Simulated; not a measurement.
# Simulated STM of 2H-TaSTe, 3 layers, AA, part 3 of 3

What would an STM show on 2H-TaSTe, 3 layers, AA at several biases?

Plane-wave DFT, LDA, built-in PAW (the session's first sound run).

So far, work function, upper face (eV): step 3 (images and spectra) 5.61.

### Step 4. Another functional: hamiltonian.xc = "rpbe"

This step: plane-wave DFT, RPBE, built-in PAW; Tersoff-Hamann images, but for the change named below.

The geometry is kept and the functional is RPBE; other changes against the main runs: but for the change named below files.

input.yaml reads:

```yaml
crystal:
  lattice:
    - [3.4458859055, 0.0, 0.0]
    - [-1.7229429528, 2.9842247327, 0.0]
    - [0.0, 0.0, 34.27128894]
  atoms:
    - { symbol: Te, position: [0.3333333333, 0.6666666667, 0.2480210188] }
    - { symbol: Ta, position: [0.0, 0.0, 0.3043978315] }
    - { symbol: S, position: [0.3333333333, 0.6666666667, 0.3452433693] }
    - { symbol: Te, position: [0.3333333333, 0.6666666667, 0.4513132085] }
    - { symbol: Ta, position: [0.0, 0.0, 0.5077256596] }
    - { symbol: S, position: [0.3333333333, 0.6666666667, 0.5486182147] }
    - { symbol: Te, position: [0.3333333333, 0.6666666667, 0.6547010337] }
    - { symbol: Ta, position: [0.0, 0.0, 0.7111360718] }
    - { symbol: S, position: [0.3333333333, 0.6666666667, 0.7519789812] }
kpoints:
  mp_grid: { grid: [18, 18, 1] }
hamiltonian:
  xc: rpbe
scf:
  occupations: { method: fermi_dirac, width: 0.05 }
  convergence: { dr2_threshold: 1.0e-09 }
  n_extra_bands: 16
efield:
  axis: 3
  dipole_correction: true
  ramp_position: 0.97
  ramp_width: 0.06
output:
  band_densities: [{ e_range: [-2.0, 0] }, { e_range: [0, 2.0] }]
  write_potential: true
  write_density: true
  volumetric_format: npy
```

Command:

```
> dft run input.yaml --threads 4 --pin off --max-ram 12288MiB --backend cpu --events-out ev --progress --plain --runs-dir out
```

Numbers of over 12 decimals in the logs are rounded to 6 here.

What it wrote:

```text
[...]
Crystal: 9 atoms, lattice volume = 352.422 Å³
Basis set: ecut = 420 eV, 6835 PW (Γ)
Bands: 69, of which v1, the nominal top of the filled ones, is band 53 counted from 1 (52 counted from 0)
Symmetry: 6 space group operations
[...]
k-points: 37 of 324 (time reversal used)
[...]
SCF iter   1: F=—  HF=-53523.142698 eV  |F-HF|=—  |Δ(HF+E_count)|=         —  Δρ=6.87e-3  dr2=8.44e0  ethr=1.77e-3  p=-0.026 e·Å  D=-1.36e-2 V/Å  ΔV_dip=0.47 eV  dr2_dipole=5.94e0  V_vac-E_F(+/−)=4.82/4.35 eV  ⟨swp⟩=7.7  Hψ=11742  notcnv=0  defer=115
[...]
SCF iter  12: F=-53523.100435 eV  HF=-53523.100435 eV  |F-HF|=2.91e-11  |Δ(HF+E_count)|=  1.75e-10  Δρ=1.55e-7  dr2=1.61e-10  ethr=1.00e-12  p=-0.033 e·Å  D=-1.70e-2 V/Å  ΔV_dip=0.58 eV  dr2_dipole=3.32e-12  V_vac-E_F(+/−)=5.27/4.69 eV  ⟨swp⟩=14.1  Hψ=10315  notcnv=0
SCF 1 converged in 12 iterations: F = -53523.100435 eV  dr2 = 1.61e-10
[...]
SCF converged after 12 iterations
Free energy (F): -53523.100435 eV
[...]
Internal energy: -53523.013686 eV  (E = F + TS)
E sigma→0 (E₀):  -53523.057061 eV
Entropy (-TS):   -0.086750 eV (-9.639 meV/atom)
Fermi energy:    4.466903 eV
Dipole field:    D = -0.016999 V/Å  (p = -0.033108 e·Å, saw-weighted, corrected)
Work function:   Φ+ = 5.2745 eV   Φ− = 4.6919 eV
[...]
--- Band table (eV; the first three rows and the last of 37) ---
  k-point 0: bands = [... 49 lower, 4.1208, 4.1208, 5.2674, 5.4892, 5.7008, 7.6106, 7.6106, 7.6390, ... 12 higher]
  k-point 1: bands = [... 49 lower, 4.0628, 4.0743, 5.2400, 5.4392, 5.6269, 7.5615, 7.5949, 7.6355, ... 12 higher]
  k-point 2: bands = [... 49 lower, 3.9515, 3.9632, 5.1254, 5.2723, 5.4058, 7.2958, 7.3443, 7.3971, ... 12 higher]
  k-point 36: bands = [... 49 lower, 2.7834, 3.1287, 4.7410, 4.7682, 4.8010, 6.3488, 6.3667, 6.3879, ... 12 higher]
--- Band densities, each state counted as filled ---
  window                                       electrons  max residual (eV)  cut levels
  e_range: [-2, 0]                             13.067901             5.5e-6           0
  e_range: [0, 2]                               2.944444             3.1e-4           0
```

Wall time 39 s (4 threads of Arm Neoverse V1, shared host); peak memory 1.4 GiB.

Numbers from this step:

```yaml
energy_at_zero_smearing: -53523.0571 eV
work_function_upper_face: 5.274 eV
work_function_lower_face: 4.692 eV
dipole_along_the_normal: -0.03311 e·Å
decay_constant_at_minus_2_v: 1.475 Å⁻¹
decay_constant_at_plus_2_v: 1.093 Å⁻¹
step_between_the_vacuum_levels: 0.5826 eV
```

Tip height over the top atom over a1 and a2. Constant current at the density 3.356e-04 e/Å^3, sample bias -2 V.

Ten even steps from '_' (1.89 Å) to '@' (2.79 Å):
```
____::--==++****######%%%%######****++==--::____
..::--==++**####%%%%%%%%%%%%%%####**++==--::..__
::--==++**####%%%%%%@@@@%%%%%%####**++==--::....
--==++**####%%%%@@@@@@@@@@%%%%####**++==--::..::
==++**####%%%%@@@@@@@@@@@@%%%%####**++==--::::--
++**####%%%%@@@@@@@@@@@@@@%%%%####**++==--::--==
++**##%%%%@@@@@@@@@@@@@@@@%%%%##**++==--------==
**##%%%%@@@@@@@@@@@@@@@@@@%%%%##**++==------==++
**##%%%%@@@@@@@@@@@@@@@@%%%%##****++==----==++**
####%%@@@@@@@@@@@@@@@@@@%%####**++====--====++**
##%%%%@@@@@@@@@@@@@@@@%%%%##**++++==----==++++**
##%%%%%%@@@@@@@@@@%%%%%%##****++==------==++****
####%%%%%%%%%%%%%%%%####****++==--------==++****
####%%%%%%%%%%%%%%####****++==----------==++****
**################****++++==------------==++++**
****##########******++++==------::------==++++**
++************++++++====----------------====++++
++++++++++++++========------------------========
==============--------------------------------==
--------------------==================----------
::::::::::::::----====++++++++++++====----::::::
..__......::----==++++++******++++++==----::....
______..::--====++****************++====--::..__
____..::--==++++****##########****++++==--::..__
```
Columns: a1 from 0 to 0.958; rows upwards: a2 from 0 to 0.958.

Tip height over the top atom over a1 and a2. Constant current at the density 3.264e-04 e/Å^3, sample bias +2 V.

Ten even steps from '0' (2.03 Å) to '9' (2.75 Å):
```
012345667777777766543210
123456677888887766543210
234567788888888776543211
345677889999988776543222
456778899999988776543223
566788999999988766543334
567889999999988765443344
677899999999987765443445
678899999999887655444455
778899999998877654444456
778899999988776554444556
778899999887765544344556
778888888877665443344566
777888887776554433344556
677777777665544333344556
666777666555443333344555
566666655544433333344455
555555544444333333344444
444444444444444444444444
333333333444444444443333
222222334445555554443322
111122344555565555443221
000123445566666655443210
001234556677777665543210
```
Columns: a1 from 0 to 0.958; rows upwards: a2 from 0 to 0.958.

The work function comes to 5.27 eV, -0.33 eV from the first level.

### Step 5. Another functional: hamiltonian.xc = "pbe"

This step: plane-wave DFT, PBE, built-in PAW; Tersoff-Hamann images, but for the change named below.

The geometry is kept and the functional is PBE; other changes against the main runs: but for the change named below files.

Changes to input.yaml since step 4:

```diff
@@ -18,3 +18,3 @@
 hamiltonian:
-  xc: rpbe
+  xc: pbe
 scf:
```

What it wrote:

```text
[...]
Crystal: 9 atoms, lattice volume = 352.422 Å³
Basis set: ecut = 420 eV, 6835 PW (Γ)
Bands: 69, of which v1, the nominal top of the filled ones, is band 53 counted from 1 (52 counted from 0)
Symmetry: 6 space group operations
[...]
k-points: 37 of 324 (time reversal used)
[...]
SCF iter   1: F=—  HF=-53448.638584 eV  |F-HF|=—  |Δ(HF+E_count)|=         —  Δρ=6.78e-3  dr2=8.40e0  ethr=1.77e-3  p=-0.026 e·Å  D=-1.36e-2 V/Å  ΔV_dip=0.47 eV  dr2_dipole=5.89e0  V_vac-E_F(+/−)=4.92/4.46 eV  ⟨swp⟩=7.7  Hψ=11743  notcnv=0  defer=110
[...]
SCF iter  12: F=-53448.590412 eV  HF=-53448.590412 eV  |F-HF|=9.46e-11  |Δ(HF+E_count)|=  2.04e-10  Δρ=1.22e-7  dr2=1.11e-10  ethr=1.00e-12  p=-0.032 e·Å  D=-1.63e-2 V/Å  ΔV_dip=0.56 eV  dr2_dipole=9.44e-12  V_vac-E_F(+/−)=5.37/4.81 eV  ⟨swp⟩=13.5  Hψ=9935  notcnv=0
SCF 1 converged in 12 iterations: F = -53448.590412 eV  dr2 = 1.11e-10
[...]
SCF converged after 12 iterations
Free energy (F): -53448.590412 eV
[...]
Internal energy: -53448.503066 eV  (E = F + TS)
E sigma→0 (E₀):  -53448.546739 eV
Entropy (-TS):   -0.087345 eV (-9.705 meV/atom)
Fermi energy:    4.356320 eV
Dipole field:    D = -0.016302 V/Å  (p = -0.031751 e·Å, saw-weighted, corrected)
Work function:   Φ+ = 5.3670 eV   Φ− = 4.8083 eV
[...]
--- Band table (eV; the first three rows and the last of 37) ---
  k-point 0: bands = [... 49 lower, 4.0169, 4.0169, 5.1485, 5.3773, 5.5897, 7.5099, 7.5099, 7.5387, ... 12 higher]
  k-point 1: bands = [... 49 lower, 3.9590, 3.9703, 5.1239, 5.3287, 5.5168, 7.4525, 7.4860, 7.5300, ... 12 higher]
  k-point 2: bands = [... 49 lower, 3.8476, 3.8591, 5.0148, 5.1643, 5.2974, 7.1697, 7.2257, 7.2817, ... 12 higher]
  k-point 36: bands = [... 49 lower, 2.6985, 3.0469, 4.6243, 4.6531, 4.6870, 6.2199, 6.2390, 6.2611, ... 12 higher]
--- Band densities, each state counted as filled ---
  window                                       electrons  max residual (eV)  cut levels
  e_range: [-2, 0]                             13.104938             3.6e-6           0
  e_range: [0, 2]                               3.129630             4.4e-4           0
```

Elapsed: 39 s, on 4 threads; peak memory 1.4 GiB.

This step gave:

```yaml
energy_at_zero_smearing: -53448.5467 eV
work_function_upper_face: 5.367 eV
work_function_lower_face: 4.808 eV
dipole_along_the_normal: -0.03175 e·Å
decay_constant_at_minus_2_v: 1.485 Å⁻¹
decay_constant_at_plus_2_v: 1.108 Å⁻¹
step_between_the_vacuum_levels: 0.5587 eV
```

Tip height over the top atom over a1 and a2. Constant current at the density 3.213e-04 e/Å^3, sample bias -2 V.

Ten even steps from '0' (1.91 Å) to '9' (2.79 Å):
```
002345667778877766543200
123456778888888776543210
234567788899888776543211
345677889999988776543212
456778899999988776543223
567788999999988776543234
567889999999988765433334
678899999999988765433345
678899999999887665433456
778999999999877654333456
788999999998876554334556
788899999888766543334566
778888888877665433334566
778888888776654333334566
677777777665543333334556
667777766655433323334556
566666655544333333334455
555555544433333333333444
444444433333333333333334
333333333334444444333333
222222233445555554433222
101112334555666555433211
000123445666666665443210
001234556677777665543210
```
Columns: a1 from 0 to 0.958; rows upwards: a2 from 0 to 0.958.

Tip height over the top atom over a1 and a2. Constant current at the density 3.059e-04 e/Å^3, sample bias +2 V.

Ten even steps from '0' (2.08 Å) to '9' (2.74 Å):
```
001244567777777765442100
112455677888887765542110
224566788888888766542211
345667889999988766543212
345678899999988765433223
456788999999988765433233
567889999999988765433334
677899999999987765433345
678899999999887654433445
678899999998876654333456
778899999988776544334456
778899999887765443334456
778888888877655433334556
677888887766554333334556
677777777665443333334456
666666666554433333334455
555665555444333333334445
445554444433333333333444
344443333333333333333333
322233333334444444333333
211222233444455444433222
101112334455555554433211
000123345566666655433210
001233456667776665433210
```
Columns: a1 from 0 to 0.958; rows upwards: a2 from 0 to 0.958.

The work function comes to 5.37 eV, -0.24 eV from the first level.

### Step 6. Varying the input

This step: plane-wave DFT, LDA, built-in PAW; Tersoff-Hamann images.

A run with a changed input: it repeats the earlier run that gave the images with kpoints.mp_grid.grid from [18, 18, 1] to [5, 5, 1]; its output block differs too.

Changes to input.yaml since step 5:

```diff
@@ -16,5 +16,5 @@
 kpoints:
-  mp_grid: { grid: [18, 18, 1] }
+  mp_grid: { grid: [5, 5, 1] }
 hamiltonian:
-  xc: pbe
+  xc: lda
 scf:
```

What it wrote:

```text
[...]
Crystal: 9 atoms, lattice volume = 352.422 Å³
Basis set: ecut = 420 eV, 6835 PW (Γ)
Bands: 69, of which v1, the nominal top of the filled ones, is band 53 counted from 1 (52 counted from 0)
Symmetry: 6 space group operations
[...]
k-points: 5 of 25 (time reversal used)
[...]
SCF iter   1: F=—  HF=-52144.185635 eV  |F-HF|=—  |Δ(HF+E_count)|=         —  Δρ=8.01e-3  dr2=4.77e0  ethr=1.77e-3  p=-0.026 e·Å  D=-1.36e-2 V/Å  ΔV_dip=0.47 eV  dr2_dipole=2.74e0  V_vac-E_F(+/−)=5.24/4.77 eV  ⟨swp⟩=7.6  Hψ=1493  notcnv=0  defer=14
[...]
SCF iter  10: F=-52144.097581 eV  HF=-52144.097581 eV  |F-HF|=1.16e-10  |Δ(HF+E_count)|=   5.74e-9  Δρ=3.78e-7  dr2=5.82e-10  ethr=1.00e-12  p=-0.025 e·Å  D=-1.31e-2 V/Å  ΔV_dip=0.45 eV  dr2_dipole=6.68e-13  V_vac-E_F(+/−)=5.51/5.07 eV  ⟨swp⟩=15.2  Hψ=1461  notcnv=0
SCF 1 converged in 10 iterations: F = -52144.097581 eV  dr2 = 5.82e-10
[...]
SCF converged after 10 iterations
Free energy (F): -52144.097581 eV
[...]
Internal energy: -52144.035281 eV  (E = F + TS)
E sigma→0 (E₀):  -52144.066431 eV
Entropy (-TS):   -0.062300 eV (-6.922 meV/atom)
Fermi energy:    4.108579 eV
Dipole field:    D = -0.013068 V/Å  (p = -0.025452 e·Å, saw-weighted, corrected)
Work function:   Φ+ = 5.5139 eV   Φ− = 5.0660 eV
[...]
--- Band table (eV; the first three rows and the last of 5) ---
  k-point 0: bands = [... 49 lower, 3.7326, 3.7326, 4.8266, 5.0562, 5.2663, 7.2222, 7.2222, 7.2511, ... 12 higher]
  k-point 1: bands = [... 49 lower, 3.4088, 3.4195, 4.2793, 4.3376, 4.3889, 6.2044, 6.3483, 6.4812, ... 12 higher]
  k-point 2: bands = [... 49 lower, 3.4897, 3.5175, 3.5390, 3.5802, 3.6102, 6.4493, 6.5552, 6.6638, ... 12 higher]
  k-point 4: bands = [... 49 lower, 2.4963, 2.8401, 4.1489, 4.1925, 4.2342, 6.2890, 6.3134, 6.3409, ... 12 higher]
--- Band densities, each state counted as filled ---
  window                                       electrons  max residual (eV)  cut levels
  e_range: [-2, 0]                             11.600000             3.7e-6           0
  e_range: [0, 2]                               4.080000             3.2e-4           0
```

Wall time 5.3 s (4 threads); peak memory 0.81 GiB; 20 s of CPU time.

| quantity | this run | earlier run | difference |
| --- | --- | --- | --- |
| work function, upper face (eV) | 5.514 | 5.608 | -0.094 |
| work function, lower face (eV) | 5.066 | 5.101 | -0.035 |
| dipole along the normal (e·Å) | -0.02545 | -0.02884 | 0.0034 |
| decay constant at -2 V (Å⁻¹) | 1.530 | 1.513 | 0.017 |
| corrugation at -2 V, setpoint from 2.5 Å (Å) | 0.8736 | 0.8590 | 0.015 |
| decay constant at +2 V (Å⁻¹) | 1.149 | 1.140 | 0.0090 |
| corrugation at +2 V, setpoint from 2.5 Å (Å) | 0.7051 | 0.5967 | 0.11 |

What moves beyond 0.01 in its unit (for the dipole 0.5 % and 5e-5 e·Å, for corrugations under 0.1 Å a tenth of their size): dipole along the normal (+0.00339 e·Å), corrugation at +2 V, setpoint from 2.5 Å (+0.108 Å), work function, upper face (-0.0945 eV), work function, lower face (-0.0348 eV) and decay constant at -2 V (+0.0173 Å⁻¹), among others.

The change shows in the results, which are not taken further.

### Step 7. A changed input

An input spoilt on purpose, to show how the run answers: it repeats the earlier run that gave the images with efield.ramp_width from 0.06 to 0.9, and scf.max_iter set to 50; its output block differs too.

Changes to input.yaml since step 6:

```diff
@@ -16,3 +16,3 @@
 kpoints:
-  mp_grid: { grid: [5, 5, 1] }
+  mp_grid: { grid: [18, 18, 1] }
 hamiltonian:
@@ -23,2 +23,3 @@
   n_extra_bands: 16
+  max_iter: 50
 efield:
@@ -27,3 +28,3 @@
   ramp_position: 0.97
-  ramp_width: 0.06
+  ramp_width: 0.9
 output:
```

What it wrote:

```text
scf.n_extra_bands = 16 over 53 filled bands (N_el = 105.0): the run solves 69 bands
Engine: dft, aarch64-unknown-linux-gnu
Pseudopotentials: kind: paw
Pseudopotential: Te, paw, valence charge 16, recommended cutoff 420 eV (normal), Te.paw
Pseudopotential: Ta, paw, valence charge 13, recommended cutoff 420 eV (normal), Ta.paw
Pseudopotential: S, paw, valence charge 6, recommended cutoff 420 eV (normal), S.paw
Functional definition: SPW92
  exchange = slater_x
  correlation = pw_c
Crystal: 9 atoms, lattice volume = 352.422 Å³
Basis set: ecut = 420 eV, 6835 PW (Γ)
Bands: 69, of which v1, the nominal top of the filled ones, is band 53 counted from 1 (52 counted from 0)
Symmetry: 6 space group operations
Space group: P3m1 (ITA 156), of the structure as read, at distance tolerance 7.1e-5 Å
k-points: 37 of 324 (time reversal used)
Non-local potential: Te, projectors of the file, l = 0: 2, l = 1: 2, l = 2: 2, l = 3: 2
Non-local potential: Ta, projectors of the file, l = 0: 3, l = 1: 2, l = 2: 2, l = 3: 1
Non-local potential: S, projectors of the file, l = 0: 2, l = 1: 2, l = 2: 2
PAW form: soft (Blöchl's): semilocal exchange-correlation on the pseudo side does not see the compensation charge
PAW frozen core: Te, regenerated for the run's functional, and the local potential with it (the file was generated under x = pbe(κ = 0.804, μ = 0.219515), c = pbe(β = 0.066725))
PAW frozen core: Ta, regenerated for the run's functional, and the local potential with it (the file was generated under x = pbe(κ = 0.804, μ = 0.219515), c = pbe(β = 0.066725))
PAW frozen core: S, regenerated for the run's functional, and the local potential with it (the file was generated under x = pbe(κ = 0.804, μ = 0.219515), c = pbe(β = 0.066725))
PAW one-centre angular grid: Te, 590 points (default); XC on 64 Gauss nodes
PAW one-centre angular grid: Ta, 590 points (default); XC on 64 Gauss nodes
PAW one-centre angular grid: S, 110 points (default); XC on 64 Gauss nodes
Initial density: superposition of atomic densities (neutral atoms: chi_scale 0, normalization atom), corrected by the library's trained network
Initial wavefunctions: pseudopotential atomic-orbital guess
Functional: x = slater, c = lda
Error: efield: ion 0 (Te) at fractional coordinate 0.2480 along the field axis lies inside the sawtooth ramp with 2 of the planes that the density is read on at each end, [0.9617, 0.8783] — the ramp must sit in vacuum (an ion there feels the fictitious reversed slope); set or move the ramp (efield.ramp_position / ramp_width) or move the geometry
```

Elapsed: 0.34 s, on 4 threads; peak memory 0.57 GiB.

The input was rejected at the start.

The program's message: “Error: efield: ion 0 (Te) at fractional coordinate 0.2480 along the field axis lies inside the sawtooth ramp with 2 of the planes that the density is read on at each end, [0.9617, 0.8783] — the ramp m …”

The fault put into the input: a ramp so wide that it reaches the atoms.

### Step 8. Results

| Property | Result |
| --- | --- |
| work function | 5.61 eV |
| filled states, sample bias -0.8 V, setpoint the mean density at 2.5 Å | corrugation 0.71 Å, highest over S |
| filled states, sample bias -0.8 V, setpoint the mean density at 4 Å | corrugation 0.47 Å, highest over S |
| filled states, sample bias -2 V, setpoint the mean density at 2.5 Å | corrugation 0.86 Å, highest over S |
| filled states, sample bias -2 V, setpoint the mean density at 4 Å | corrugation 0.41 Å, highest over S |
| filled states, sample bias -3 V, setpoint the mean density at 2.5 Å | corrugation 0.70 Å, highest over S |
| filled states, sample bias -3 V, setpoint the mean density at 4 Å | corrugation 0.31 Å, highest over S |
| empty states, sample bias +0.8 V, setpoint the mean density at 2.5 Å | corrugation 0.67 Å, highest over S |
| empty states, sample bias +0.8 V, setpoint the mean density at 4 Å | corrugation 0.13 Å, highest over S |
| empty states, sample bias +2 V, setpoint the mean density at 2.5 Å | corrugation 0.60 Å, highest over S |
| empty states, sample bias +2 V, setpoint the mean density at 4 Å | corrugation 0.11 Å, highest over S |
| empty states, sample bias +3 V, setpoint the mean density at 2.5 Å | corrugation 0.60 Å, highest over S |
| empty states, sample bias +3 V, setpoint the mean density at 4 Å | corrugation 0.12 Å, highest over S |

What this shows: The bright spots lie over S in the filled states and over S in the empty states, with corrugations from 0.11 to 0.86 Å. Between 3 and 5 Å the density falls as exp(−2κz) with κ from 1.09 to 1.51 Å⁻¹, so the current drops by a factor of 8.8 to 21 per ångström. The Tersoff-Hamann model takes an s-wave tip and leaves out forces between tip and sample. Images nearer than 3 Å are at the edge of what it can describe. The first relaxation ran with spin and lost its moment, and the later runs have none; other magnetic states were not tried. Spin-orbit coupling is left out, which matters for the bands of elements this heavy.

[Logs are printed without paths, hosts, clocks, repeated set-up lines and the standing remarks that a program may print on its own settings, such as how far it seeks lower states.]

[Hosts, paths, dates, database ids (printed as entryN), source tags and the programs' standing remarks are cut or masked in the printed files.]
